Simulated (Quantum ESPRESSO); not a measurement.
# 1T-ZrS2, 2 layers, AA stacking: a series in biaxial strain, part 5 of 7

What law, if any, do the results for 1T-ZrS2, 2 layers, AA stacking follow against biaxial strain?

Quantum ESPRESSO 7.5; plane-wave DFT, PBE, GBRV ultrasoft pseudopotentials.

So far. Step 3 (Relaxing the ions, -4 %): The relaxation lowers the energy by 20 meV an atom. Step 6 (Band structure, -4 %): Along this path the valence top lies at Γ and the conduction bottom at M.

## (7) Relaxing the ions, -3 %

Level of this step: plane-wave DFT, PBE-D3(BJ), GBRV ultrasoft pseudopotentials (Quantum ESPRESSO 7.5).

The input, m1.relax.in:

```
&control
  prefix = 'm1.relax'
  outdir = './out'
  pseudo_dir = './pseudo'
  nstep = 40
  forc_conv_thr = 0.0003
  calculation = 'relax'
  tstress = .true.
/
&system
  ibrav = 0
  nat = 6
  ntyp = 2
  ecutwfc = 50
  ecutrho = 250
  vdw_corr = 'grimme-d3'
  dftd3_version = 4
  occupations = 'smearing'
  smearing = 'fd'
  degauss = 0.002
/
&electrons
  conv_thr = 1e-09
  mixing_beta = 0.4
  electron_maxstep = 120
  mixing_mode = 'plain'
/
&ions
/
ATOMIC_SPECIES
  S   32.0600  s_pbe_v1.4.uspp.F.UPF
  Zr  91.2240  zr_pbe_v1.uspp.F.UPF
CELL_PARAMETERS angstrom
  3.53412529968000 0.00000000000000 0.00000000000000
  -1.76706264984000 3.06064229010000 0.00000000000000
  0.00000000000000 0.00000000000000 24.50160826000000
ATOMIC_POSITIONS crystal
  S   0.666666666700 0.333333333300 0.322808680200
  Zr  0.000000000000 0.000000000000 0.382400058200
  S   0.333333333300 0.666666666700 0.441873952800
  S   0.666666666700 0.333333333300 0.558126047200
  Zr  0.000000000000 0.000000000000 0.617599941800
  S   0.333333333300 0.666666666700 0.677191319800
K_POINTS automatic
  12 12 1 0 0 0
```

Launch:

```console
OMP_NUM_THREADS=1 mpirun -n 4 pw.x -nk 4 -in m1.relax.in > m1.relax.out
```

The program printed:

```text
[banner, memory and clock lines left out]
Program PWSCF v.7.5 starts
[...]
Message from routine setup:
[...]
number of electrons       =        48.00
     number of Kohn-Sham states=           29
     kinetic-energy cutoff     =      50.0000  Ry
     charge density cutoff     =     250.0000  Ry
[...]
number of k points=    19  Fermi-Dirac smearing, width (Ry)=  0.0020
[...]
Dense  grid:   119429 G-vectors     FFT dimensions: (  36,  36, 240)
[...]
negative rho (up, down):  1.218E-01 0.000E+00
     Starting wfcs are   42 randomized atomic wfcs
[...]
negative rho (up, down):  1.243E-01 0.000E+00
[...]
estimated scf accuracy    <       0.34108513 Ry
[...]
negative rho (up, down):  1.264E-01 0.000E+00
[...]
estimated scf accuracy    <       0.04318618 Ry
[...]
negative rho (up, down):  1.274E-01 0.000E+00
[...]
estimated scf accuracy    <       0.00997186 Ry
[...]
negative rho (up, down):  1.281E-01 0.000E+00
[...]
estimated scf accuracy    <       0.00290243 Ry
[...]
negative rho (up, down):  1.285E-01 0.000E+00
[...]
estimated scf accuracy    <       0.00475544 Ry
[...]
negative rho (up, down):  1.285E-01 0.000E+00
[...]
estimated scf accuracy    <       0.00052402 Ry
[...]
negative rho (up, down):  1.284E-01 0.000E+00
[...]
estimated scf accuracy    <       0.00003210 Ry
[...]
negative rho (up, down):  1.284E-01 0.000E+00
[...]
estimated scf accuracy    <       0.00002531 Ry
[...]
negative rho (up, down):  1.284E-01 0.000E+00
[...]
estimated scf accuracy    <       0.00000111 Ry
[...]
negative rho (up, down):  1.284E-01 0.000E+00
[...]
estimated scf accuracy    <       0.00000040 Ry
[...]
negative rho (up, down):  1.284E-01 0.000E+00
[...]
estimated scf accuracy    <       0.00000007 Ry
[...]
negative rho (up, down):  1.284E-01 0.000E+00
[...]
estimated scf accuracy    <          6.7E-09 Ry
[...]
negative rho (up, down):  1.284E-01 0.000E+00
[...]
estimated scf accuracy    <          3.4E-09 Ry
[...]
negative rho (up, down):  1.284E-01 0.000E+00
[...]
the Fermi energy is     1.0041 ev
!    total energy              =    -295.49733956 Ry
     estimated scf accuracy    <          1.3E-10 Ry
     smearing contrib. (-TS)   =      -0.00000000 Ry
     internal energy E=F+TS    =    -295.49733956 Ry
[...]
one-electron contribution =   -1903.46750963 Ry
     hartree contribution      =     956.98876920 Ry
     xc contribution           =     -69.64873130 Ry
     ewald contribution        =     720.76672050 Ry
[...]
convergence has been achieved in  14 iterations
     negative rho (up, down):  1.284E-01 0.000E+00
[...]
Total force =     0.050413     Total SCF correction =     0.000044
[...]
negative rho (up, down):  1.284E-01 0.000E+00
[...]
negative rho (up, down):  1.284E-01 0.000E+00
[...]
negative rho (up, down):  1.284E-01 0.000E+00
[...]
estimated scf accuracy    <       0.00026822 Ry
[...]
negative rho (up, down):  1.284E-01 0.000E+00
[...]
estimated scf accuracy    <       0.00014815 Ry
[...]
negative rho (up, down):  1.284E-01 0.000E+00
[...]
estimated scf accuracy    <       0.00001877 Ry
[...]
negative rho (up, down):  1.284E-01 0.000E+00
[...]
estimated scf accuracy    <       0.00000253 Ry
[...]
negative rho (up, down):  1.284E-01 0.000E+00
[...]
estimated scf accuracy    <       0.00000139 Ry
[...]
negative rho (up, down):  1.283E-01 0.000E+00
[...]
estimated scf accuracy    <       0.00000010 Ry
[...]
negative rho (up, down):  1.283E-01 0.000E+00
[...]
estimated scf accuracy    <       0.00000001 Ry
[...]
negative rho (up, down):  1.283E-01 0.000E+00
[...]
estimated scf accuracy    <          3.4E-09 Ry
[...]
negative rho (up, down):  1.283E-01 0.000E+00
[...]
the Fermi energy is     0.9967 ev
!    total energy              =    -295.49952883 Ry
     estimated scf accuracy    <          5.9E-10 Ry
     smearing contrib. (-TS)   =      -0.00000000 Ry
     internal energy E=F+TS    =    -295.49952882 Ry
[...]
one-electron contribution =   -1899.34464722 Ry
     hartree contribution      =     954.91504652 Ry
     xc contribution           =     -69.61729339 Ry
     ewald contribution        =     718.68381866 Ry
[...]
convergence has been achieved in   9 iterations
     negative rho (up, down):  1.283E-01 0.000E+00
[...]
Total force =     0.036474     Total SCF correction =     0.000137
[...]
negative rho (up, down):  1.283E-01 0.000E+00
[...]
negative rho (up, down):  1.284E-01 0.000E+00
[...]
negative rho (up, down):  1.284E-01 0.000E+00
[...]
estimated scf accuracy    <       0.00032207 Ry
[...]
negative rho (up, down):  1.284E-01 0.000E+00
[...]
estimated scf accuracy    <       0.00018529 Ry
[...]
negative rho (up, down):  1.284E-01 0.000E+00
[...]
estimated scf accuracy    <       0.00002179 Ry
[...]
negative rho (up, down):  1.283E-01 0.000E+00
[...]
estimated scf accuracy    <       0.00000346 Ry
[...]
negative rho (up, down):  1.283E-01 0.000E+00
[...]
estimated scf accuracy    <       0.00000176 Ry
[...]
negative rho (up, down):  1.283E-01 0.000E+00
[...]
estimated scf accuracy    <       0.00000008 Ry
[...]
negative rho (up, down):  1.283E-01 0.000E+00
[...]
estimated scf accuracy    <       0.00000003 Ry
[...]
negative rho (up, down):  1.283E-01 0.000E+00
[...]
estimated scf accuracy    <          1.9E-09 Ry
[...]
negative rho (up, down):  1.283E-01 0.000E+00
[...]
estimated scf accuracy    <          7.6E-10 Ry
[...]
negative rho (up, down):  1.283E-01 0.000E+00
[...]
the Fermi energy is     0.9894 ev
!    total energy              =    -295.50112910 Ry
     estimated scf accuracy    <          4.1E-11 Ry
     smearing contrib. (-TS)   =      -0.00000001 Ry
     internal energy E=F+TS    =    -295.50112909 Ry
[...]
one-electron contribution =   -1894.74146209 Ry
     hartree contribution      =     952.60111087 Ry
     xc contribution           =     -69.58310905 Ry
     ewald contribution        =     716.35863167 Ry
[...]
convergence has been achieved in  10 iterations
     negative rho (up, down):  1.283E-01 0.000E+00
[...]
Total force =     0.021377     Total SCF correction =     0.000017
[...]
negative rho (up, down):  1.283E-01 0.000E+00
[...]
negative rho (up, down):  1.284E-01 0.000E+00
[...]
Total force =     0.001178     Total SCF correction =     0.000011
[...]
negative rho (up, down):  1.283E-01 0.000E+00
[...]
negative rho (up, down):  1.284E-01 0.000E+00
[...]
negative rho (up, down):  1.284E-01 0.000E+00
[...]
estimated scf accuracy    <       0.00000031 Ry
[...]
negative rho (up, down):  1.284E-01 0.000E+00
[...]
estimated scf accuracy    <       0.00000029 Ry
[...]
negative rho (up, down):  1.284E-01 0.000E+00
[...]
estimated scf accuracy    <       0.00000006 Ry
[...]
negative rho (up, down):  1.284E-01 0.000E+00
[...]
estimated scf accuracy    <          4.7E-09 Ry
[...]
negative rho (up, down):  1.284E-01 0.000E+00
[...]
estimated scf accuracy    <          6.5E-09 Ry
[...]
negative rho (up, down):  1.284E-01 0.000E+00
[...]
estimated scf accuracy    <          5.0E-10 Ry
[...]
negative rho (up, down):  1.284E-01 0.000E+00
[...]
estimated scf accuracy    <          2.0E-10 Ry
[...]
negative rho (up, down):  1.284E-01 0.000E+00
[...]
the Fermi energy is     0.9804 ev
!    total energy              =    -295.50198114 Ry
     estimated scf accuracy    <          8.6E-12 Ry
     smearing contrib. (-TS)   =      -0.00000003 Ry
     internal energy E=F+TS    =    -295.50198112 Ry
[...]
one-electron contribution =   -1887.73709054 Ry
     hartree contribution      =     949.08152683 Ry
     xc contribution           =     -69.53438113 Ry
     ewald contribution        =     712.82402657 Ry
[...]
convergence has been achieved in   8 iterations
     negative rho (up, down):  1.284E-01 0.000E+00
[...]
Total force =     0.001119     Total SCF correction =     0.000015
[...]
negative rho (up, down):  1.284E-01 0.000E+00
[...]
negative rho (up, down):  1.285E-01 0.000E+00
[...]
negative rho (up, down):  1.285E-01 0.000E+00
[...]
estimated scf accuracy    <       0.00000026 Ry
[...]
negative rho (up, down):  1.285E-01 0.000E+00
[...]
estimated scf accuracy    <       0.00000022 Ry
[...]
negative rho (up, down):  1.285E-01 0.000E+00
[...]
estimated scf accuracy    <       0.00000007 Ry
[...]
negative rho (up, down):  1.285E-01 0.000E+00
[...]
estimated scf accuracy    <          8.1E-09 Ry
[...]
negative rho (up, down):  1.285E-01 0.000E+00
[...]
estimated scf accuracy    <          4.3E-09 Ry
[...]
negative rho (up, down):  1.285E-01 0.000E+00
[...]
estimated scf accuracy    <          3.2E-10 Ry
[...]
negative rho (up, down):  1.285E-01 0.000E+00
[...]
estimated scf accuracy    <          1.2E-10 Ry
[...]
negative rho (up, down):  1.285E-01 0.000E+00
[...]
estimated scf accuracy    <          1.3E-11 Ry
[...]
negative rho (up, down):  1.285E-01 0.000E+00
[...]
the Fermi energy is     0.9803 ev
!    total energy              =    -295.50198316 Ry
     estimated scf accuracy    <          6.0E-12 Ry
     smearing contrib. (-TS)   =      -0.00000003 Ry
     internal energy E=F+TS    =    -295.50198313 Ry
[...]
one-electron contribution =   -1887.32733298 Ry
     hartree contribution      =     948.87654721 Ry
     xc contribution           =     -69.53367759 Ry
     ewald contribution        =     712.61852769 Ry
[...]
convergence has been achieved in   9 iterations
     negative rho (up, down):  1.285E-01 0.000E+00
[...]
Total force =     0.001145     Total SCF correction =     0.000014
[...]
negative rho (up, down):  1.285E-01 0.000E+00
[...]
negative rho (up, down):  1.286E-01 0.000E+00
[...]
negative rho (up, down):  1.286E-01 0.000E+00
[...]
estimated scf accuracy    <       0.00000058 Ry
[...]
negative rho (up, down):  1.286E-01 0.000E+00
[...]
estimated scf accuracy    <       0.00000072 Ry
[...]
negative rho (up, down):  1.286E-01 0.000E+00
[...]
estimated scf accuracy    <       0.00000017 Ry
[...]
negative rho (up, down):  1.286E-01 0.000E+00
[...]
estimated scf accuracy    <       0.00000002 Ry
[...]
negative rho (up, down):  1.286E-01 0.000E+00
[...]
estimated scf accuracy    <          6.7E-09 Ry
[...]
negative rho (up, down):  1.286E-01 0.000E+00
[...]
estimated scf accuracy    <          6.3E-10 Ry
[...]
negative rho (up, down):  1.286E-01 0.000E+00
[...]
estimated scf accuracy    <          1.9E-10 Ry
[...]
negative rho (up, down):  1.286E-01 0.000E+00
[...]
estimated scf accuracy    <          2.2E-11 Ry
[...]
negative rho (up, down):  1.286E-01 0.000E+00
[...]
estimated scf accuracy    <          1.5E-11 Ry
[...]
negative rho (up, down):  1.286E-01 0.000E+00
[...]
the Fermi energy is     0.9803 ev
!    total energy              =    -295.50198651 Ry
     estimated scf accuracy    <          6.2E-13 Ry
     smearing contrib. (-TS)   =      -0.00000003 Ry
     internal energy E=F+TS    =    -295.50198648 Ry
[...]
one-electron contribution =   -1886.66152360 Ry
     hartree contribution      =     948.54357298 Ry
     xc contribution           =     -69.53288785 Ry
     ewald contribution        =     712.28487418 Ry
[...]
convergence has been achieved in  10 iterations
     negative rho (up, down):  1.286E-01 0.000E+00
[...]
Total force =     0.001223     Total SCF correction =     0.000005
[...]
negative rho (up, down):  1.286E-01 0.000E+00
[...]
negative rho (up, down):  1.288E-01 0.000E+00
[...]
the Fermi energy is     0.9802 ev
!    total energy              =    -295.50199172 Ry
     estimated scf accuracy    <          3.0E-12 Ry
     smearing contrib. (-TS)   =      -0.00000003 Ry
     internal energy E=F+TS    =    -295.50199169 Ry
[...]
one-electron contribution =   -1885.61651445 Ry
     hartree contribution      =     948.02103488 Ry
     xc contribution           =     -69.53195952 Ry
     ewald contribution        =     711.76142972 Ry
[...]
convergence has been achieved in   9 iterations
     negative rho (up, down):  1.288E-01 0.000E+00
[...]
Total force =     0.001350     Total SCF correction =     0.000007
[...]
negative rho (up, down):  1.288E-01 0.000E+00
[...]
negative rho (up, down):  1.290E-01 0.000E+00
[...]
negative rho (up, down):  1.290E-01 0.000E+00
[...]
estimated scf accuracy    <       0.00000342 Ry
[...]
negative rho (up, down):  1.290E-01 0.000E+00
[...]
estimated scf accuracy    <       0.00000711 Ry
[...]
negative rho (up, down):  1.290E-01 0.000E+00
[...]
estimated scf accuracy    <       0.00000060 Ry
[...]
negative rho (up, down):  1.290E-01 0.000E+00
[...]
estimated scf accuracy    <       0.00000015 Ry
[...]
negative rho (up, down):  1.290E-01 0.000E+00
[...]
estimated scf accuracy    <       0.00000002 Ry
[...]
negative rho (up, down):  1.290E-01 0.000E+00
[...]
estimated scf accuracy    <          5.8E-09 Ry
[...]
negative rho (up, down):  1.290E-01 0.000E+00
[...]
estimated scf accuracy    <          7.2E-10 Ry
[...]
negative rho (up, down):  1.290E-01 0.000E+00
[...]
estimated scf accuracy    <          3.2E-10 Ry
[...]
negative rho (up, down):  1.290E-01 0.000E+00
[...]
estimated scf accuracy    <          1.3E-11 Ry
[...]
negative rho (up, down):  1.290E-01 0.000E+00
[...]
the Fermi energy is     0.9801 ev
!    total energy              =    -295.50199952 Ry
     estimated scf accuracy    <          1.4E-12 Ry
     smearing contrib. (-TS)   =      -0.00000003 Ry
     internal energy E=F+TS    =    -295.50199949 Ry
[...]
one-electron contribution =   -1884.00037674 Ry
     hartree contribution      =     947.21288258 Ry
     xc contribution           =     -69.53084526 Ry
     ewald contribution        =     710.95226038 Ry
[...]
convergence has been achieved in  10 iterations
     negative rho (up, down):  1.290E-01 0.000E+00
[...]
Total force =     0.001519     Total SCF correction =     0.000003
[...]
negative rho (up, down):  1.290E-01 0.000E+00
[...]
```

The job ended after 11 min (4 MPI ranks of Arm Neoverse V1, shared host; peak memory 1 GiB).

Relaxation path:

```csv
step,energy less that of the first step (eV),largest force (eV/Å)
1,0.0000,0.6498
2,-0.0298,0.4709
3,-0.0516,0.2807
4,-0.0631,0.0160
5,-0.0632,0.0122
6,-0.0632,0.0153
7,-0.0632,0.0190
8,-0.0633,0.0227
9,-0.0634,0.0264
10,-0.0636,0.0295
11,-0.0638,0.0312
12,-0.0640,0.0290
13,-0.0641,0.0198
14,-0.0641,0.0117
15,-0.0641,0.0021
```

The atoms that moved most (Å):

```csv
atom,dx,dy,dz,length
S6,0.000,0.000,0.081,0.081
S1,0.000,0.000,-0.081,0.081
Zr5,0.000,0.000,0.030,0.030
Zr2,0.000,0.000,-0.030,0.030
S4,0.000,0.000,-0.020,0.020
S3,0.000,0.000,0.020,0.020
```

The relaxed structure:

```xyz
6
Lattice="3.5341 0.0000 0.0000 -1.7671 3.0606 0.0000 0.0000 0.0000 24.5016" Properties=species:S:1:pos:R:3
S     1.7671    1.0202    7.8287
Zr    0.0000    0.0000    9.3392
S     0.0000    2.0404   10.8466
S     1.7671    1.0202   13.6550
Zr    0.0000    0.0000   15.1624
S     0.0000    2.0404   16.6729
```

The relaxation lowers the energy by 11 meV an atom.

Numbers from this step:

| Item | Value |
| --- | --- |
| free energy | -4020.5103 eV |
| Fermi energy | 0.9797 eV |

## (8) SCF with pw.x, -3 %

Level of this step: plane-wave DFT, PBE, GBRV ultrasoft pseudopotentials (Quantum ESPRESSO 7.5).

The input, m1.scf.in:

```
&control
  prefix = 'm1.scf'
  outdir = './out'
  pseudo_dir = './pseudo'
  calculation = 'scf'
  tprnfor = .true.
/
&system
  ibrav = 0
  nat = 6
  ntyp = 2
  ecutwfc = 40
  ecutrho = 200
  occupations = 'smearing'
  smearing = 'fd'
  degauss = 0.002
  nbnd = 28
/
&electrons
  conv_thr = 1e-09
  mixing_beta = 0.4
  electron_maxstep = 120
  mixing_mode = 'plain'
/
ATOMIC_SPECIES
  S   32.0600  s_pbe_v1.4.uspp.F.UPF
  Zr  91.2240  zr_pbe_v1.uspp.F.UPF
CELL_PARAMETERS angstrom
  3.53412529968000 0.00000000000000 0.00000000000000
  -1.76706264984000 3.06064229010000 0.00000000000000
  0.00000000000000 0.00000000000000 24.50160826000000
ATOMIC_POSITIONS crystal
  S   0.666666666700 0.333333333300 0.319518399600
  Zr  0.000000000000 0.000000000000 0.381168128800
  S   0.333333333300 0.666666666700 0.442690358300
  S   0.666666666700 0.333333333300 0.557309641700
  Zr  0.000000000000 0.000000000000 0.618831871200
  S   0.333333333300 0.666666666700 0.680481600400
K_POINTS automatic
  12 12 1 0 0 0
```

Launch:

```console
OMP_NUM_THREADS=1 mpirun -n 4 pw.x -nk 4 -in m1.scf.in > m1.scf.out
```

The program printed:

```text
[banner, memory and clock lines left out]
Program PWSCF v.7.5 starts
[...]
Message from routine setup:
[...]
number of electrons       =        48.00
     number of Kohn-Sham states=           28
     kinetic-energy cutoff     =      40.0000  Ry
     charge density cutoff     =     200.0000  Ry
[...]
number of k points=    19  Fermi-Dirac smearing, width (Ry)=  0.0020
[...]
Dense  grid:    85241 G-vectors     FFT dimensions: (  32,  32, 216)
[...]
negative rho (up, down):  1.189E-01 0.000E+00
     Starting wfcs are   42 randomized atomic wfcs
[...]
negative rho (up, down):  1.209E-01 0.000E+00
[...]
estimated scf accuracy    <       0.34331244 Ry
[...]
negative rho (up, down):  1.226E-01 0.000E+00
[...]
estimated scf accuracy    <       0.05273234 Ry
[...]
negative rho (up, down):  1.236E-01 0.000E+00
[...]
estimated scf accuracy    <       0.01096639 Ry
[...]
negative rho (up, down):  1.246E-01 0.000E+00
[...]
estimated scf accuracy    <       0.00239837 Ry
[...]
negative rho (up, down):  1.247E-01 0.000E+00
[...]
estimated scf accuracy    <       0.00097039 Ry
[...]
negative rho (up, down):  1.247E-01 0.000E+00
[...]
estimated scf accuracy    <       0.00033141 Ry
[...]
negative rho (up, down):  1.246E-01 0.000E+00
[...]
estimated scf accuracy    <       0.00004544 Ry
[...]
negative rho (up, down):  1.245E-01 0.000E+00
[...]
estimated scf accuracy    <       0.00000274 Ry
[...]
negative rho (up, down):  1.245E-01 0.000E+00
[...]
estimated scf accuracy    <       0.00000008 Ry
[...]
negative rho (up, down):  1.245E-01 0.000E+00
[...]
estimated scf accuracy    <       0.00000002 Ry
[...]
negative rho (up, down):  1.245E-01 0.000E+00
[...]
estimated scf accuracy    <          8.9E-09 Ry
[...]
negative rho (up, down):  1.245E-01 0.000E+00
[...]
estimated scf accuracy    <          4.1E-09 Ry
[...]
negative rho (up, down):  1.245E-01 0.000E+00
[...]
the Fermi energy is     0.9797 ev
!    total energy              =    -295.36671412 Ry
     estimated scf accuracy    <          1.4E-10 Ry
     smearing contrib. (-TS)   =      -0.00000003 Ry
     internal energy E=F+TS    =    -295.36671409 Ry
[...]
one-electron contribution =   -1865.14973983 Ry
     hartree contribution      =     937.78844216 Ry
     xc contribution           =     -69.52792946 Ry
     ewald contribution        =     701.52251303 Ry
     convergence has been achieved in  13 iterations
     negative rho (up, down):  1.245E-01 0.000E+00
[...]
Total force =     0.006762     Total SCF correction =     0.000054
[...]
```

Elapsed: 40 s, on 4 MPI ranks; peak memory 0.54 GiB.

This step gave:

| Item | Value |
| --- | --- |
| free energy | -4018.6689 eV |
| valence top, on the run's zero | 0.6836 eV |
| conduction bottom, on the run's zero | 1.290 eV |
| gap by band count | 0.6068 eV |

[end of part 5 of 7]

[Logs are printed without paths, hosts, clocks, repeated set-up lines and the standing remarks that a program may print on its own settings, such as how far it seeks lower states.]

[Hosts, paths, dates, database ids (printed as entryN), source tags and the programs' standing remarks are cut or masked in the printed files.]

[Maps of the electrostatic potential energy from the unnamed code leave out the sawtooth potential of an applied field or a dipole correction, so their vacuum need not be flat; planar profiles and work functions include it.]
